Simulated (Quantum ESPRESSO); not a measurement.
# Angle-resolved view of the (110) face of zinc-blende ZnS (14-atom slab), part 6 of 6

How far below the vacuum do the levels of the (110) face of zinc-blende ZnS (14-atom slab) lie, and where along the normal do they sit?

Quantum ESPRESSO 7.5; DFT, PBEsol, plane waves, ultrasoft GBRV pseudopotentials, scalar-relativistic.

So far: Starting point; Relaxation; Self-consistent run; Planar potential and vacuum level; Projected DOS and spectra; Bands by layer.

## (6) Bands by layer (continued)

A(k,E), top over k along the path and E. Zero: valence-band maximum.

Ten even steps from '_' (0.0 eV⁻¹) to '@' (7.9 eV⁻¹), each cell a mean:
```
______________________________________________..............______....____
............__............................................................
______............................................____......______________
____......................______________......................____________
::::::................________............::......................::::::::
......................................::::::........________..............
______............__..........::::......______________..............______
__________________________..______________________________________________
__________________________________________________________________________
__________________________________________________________________________
__________________________________________________________________________
__________________________________________________________________________
______________..::::::::::::::::....____..________________________________
..............::............::::--==++==--::::::::::::::..................
::::::::::..::................::::....::--::......::::::::::::::::::::::::
............::::::::::::::......__________..::............::::::::::::....
........::::::::............________......____............................
____..................______________________....__________________________
::::....__..________________......______..............____________..::::::
..........______________....__________________....::::::::::::::::::......
________________________________..........__________..::::::......________
@@@@@@@@@@%%@@@@@@@@@@@@@@@@%%%%%%%%%%%%%%%%%%%%@@@@@@@@@@@@@@@@@@@@@@@@@@
```
Columns: k along the path (Å⁻¹) from 0 to 2.80 (not evenly spaced); rows upwards: E (eV) from -5.99 to 7.41.

A(k,E), middle over k along the path and E. Zero: valence-band maximum.

Ten even steps from '0' (0.0 eV⁻¹) to '9' (12.9 eV⁻¹), each cell a mean:
```
0000000000000000000000011111111000010
1100000011112211111111221111111110001
0000110011111000000001111112211100000
0110112210000000000000000111111111110
2222221111000000011111121100001111122
1122110001111111111111111000000122211
0000000000001111111110000000000000000
0000000000000000000000000000000000000
0000000000000000000000000000000000000
0000000000000000000000000000000000000
0000000000000000000000000000000000000
0000000000000000000000000000000000000
0000000011121111000000000000000000000
0000011111111122333322211111111000000
0011111110000112222332112211112211110
3332222112112121000001210111111123333
1111221111111100000000011112222221111
0011110000000000000000000000000000000
1100000000000000000000111000000000111
1211111111111111000001112221111222211
0000000000000000111111000012222110000
8888888777777777888888888999999999888
```
Columns: k along the path (Å⁻¹) from 0 to 2.80 (not evenly spaced); rows upwards: E (eV) from -5.99 to 7.41.

Peaks of A(k,E) at the labelled points: for each region the eleven nearest the zero at most, each over 6 % of that point's highest, and the highest may be left out; weight and spread sum the levels within three half widths or 0.3 eV, so near peaks share levels. Peaks of the spectral function, the first 40 of 132 rows:

| point | weight on | E (eV) | A (1/eV) | weight near the peak | rms spread of levels (eV) |
| --- | --- | --- | --- | --- | --- |
| X | total | -2.65 | 7.8 | 4 | 0.132 |
| X | total | -2.37 | 8.693 | 6 | 0.181 |
| X | total | -2.21 | 10.11 | 5 | 0.124 |
| X | total | -1.81 | 8.457 | 5 | 0.192 |
| X | total | -1.59 | 7.418 | 4 | 0.121 |
| X | total | -1.17 | 5.14 | 2 | 0.08 |
| X | total | -1.03 | 5.114 | 3 | 0.162 |
| X | total | -0.81 | 4.202 | 2 | 0.117 |
| X | total | 2.79 | 3.545 | 1 | 0 |
| X | total | 3.17 | 3.691 | 1 | 0 |
| X | total | 3.77 | 4.169 | 2 | 0.128 |
| X | top | -4.07 | 4.867 | 1.625 | 0.046 |
| X | top | -2.65 | 2.804 | 0.943 | 0.086 |
| X | top | -2.11 | 1.396 | 0.774 | 0.189 |
| X | top | -1.79 | 2.774 | 1.756 | 0.171 |
| X | top | -1.59 | 3.032 | 1.564 | 0.119 |
| X | top | -1.03 | 2.04 | 1.078 | 0.151 |
| X | top | -0.81 | 1.532 | 0.818 | 0.116 |
| X | top | 2.79 | 1.255 | 0.355 | 0 |
| X | top | 3.17 | 1.537 | 0.439 | 0 |
| X | top | 4.03 | 0.99 | 0.506 | 0.181 |
| X | top | 4.35 | 1.84 | 0.794 | 0.145 |
| X | middle | -4.39 | 4.717 | 1.336 | 0.018 |
| X | middle | -4.05 | 4.924 | 1.707 | 0.057 |
| X | middle | -2.37 | 6.675 | 4.1 | 0.132 |
| X | middle | -2.21 | 7.424 | 4.008 | 0.122 |
| X | middle | -1.81 | 2.811 | 1.416 | 0.187 |
| X | middle | -1.19 | 1.834 | 0.544 | 0.057 |
| X | middle | -0.79 | 1.102 | 0.351 | 0.1 |
| X | middle | 3.77 | 2.935 | 1.376 | 0.127 |
| X | middle | 4.03 | 2.73 | 1.943 | 0.199 |
| X | middle | 4.25 | 2.821 | 1.394 | 0.134 |
| X | middle | 4.65 | 2.901 | 2.228 | 0.173 |
| Γ | total | -3.59 | 3.857 | 1 | 0 |
| Γ | total | -3.07 | 4.826 | 2 | 0.086 |
| Γ | total | -2.91 | 5.433 | 3 | 0.133 |
| Γ | total | -2.11 | 7.641 | 4 | 0.14 |
| Γ | total | -1.83 | 7.132 | 3 | 0.112 |
| Γ | total | -1.43 | 4.311 | 1 | 0 |
| Γ | total | -0.87 | 7.976 | 3 | 0.068 |

## (7) Outcome

```json
{
 "ionisation potential": "6.03 eV",
 "electron affinity (Kohn–Sham)": "3.82 eV",
 "Zn 3d centre of the filled part above −10 eV, from the plotted curve, layer 3": "-5.84 eV",
 "Zn 3d centre of the filled part above −10 eV, from the plotted curve, middle": "-5.83 eV",
 "Zn 3d centre of the filled part above −10 eV, from the plotted curve, layer 1": "-5.92 eV"
}
```

The valence top of the (110) face of zinc-blende ZnS (14-atom slab) lies 6.03 eV below the vacuum and the lowest empty level 3.82 eV. Only the strongest levels a point were stored, too few to count surface states. At 21.2 eV the valence spectrum has its highest listed peaks within 10.4 eV at 0.9 eV (S 3p), 4.2 eV (S 3p) and 6.1 eV (Zn 3d). At 1486.7 eV the valence spectrum has its highest listed peak within 13 eV at 6.0 eV (Zn 3d). The shell named is the one with most of the intensity, cross sections included, not always the one with most states there. In the main run, from 1486.7 eV towards hard X-rays the S 3s share grows by 43 points, as its cross section falls more slowly with photon energy than those of the shells it gains on. Semilocal functionals put filled localised shells such as Zn 3d too near the top of the filled states. The slab's own atoms span 11.7 Å, so bulk bands appear as a few quantum-well levels, and states of the two faces can mix. The affinity uses the Kohn–Sham gap, which is too small, so the true affinity is lower and the true ionisation potential usually higher.

Measured cost of this study's runs, whether or not they are used above (PBEsol, ZnS, 14 atoms, cutoff 544.2 eV), on shared hosts:

| program | run | k-mesh | hardware | wall time |
| --- | --- | --- | --- | --- |
| Quantum ESPRESSO's pw.x | relaxation of atoms (stopped at its time limit) | 6×4×1 | 4 MPI ranks of Arm Neoverse V2 | 26 min |
| Quantum ESPRESSO's pw.x | SCF | 8×6×1 | 4 MPI ranks of Arm Neoverse V2 | 5.2 min |
| Quantum ESPRESSO's pp.x and average.x | post-processing | 8×6×1 | 1 thread of Arm Neoverse V2 | 2.7 s |
| Quantum ESPRESSO's projwfc.x | projections | 8×6×1 | 4 MPI ranks of Arm Neoverse V2 | 4.5 s |
| Quantum ESPRESSO's pw.x | bands at fixed density | – | 4 MPI ranks of Arm Neoverse V2 | 7.6 min |

Each time is that of one step. Some steps read the files of earlier runs, which need not all be listed here.

[Logs are printed without paths, hosts, clocks, repeated set-up lines and the standing remarks that a program may print on its own settings, such as how far it seeks lower states.]

[Hosts, paths, dates, database ids (printed as entryN), source tags and the programs' standing remarks are cut or masked in the printed files.]

[Maps of the electrostatic potential energy from the unnamed code leave out the sawtooth potential of an applied field or a dipole correction, so their vacuum need not be flat; work functions include it.]
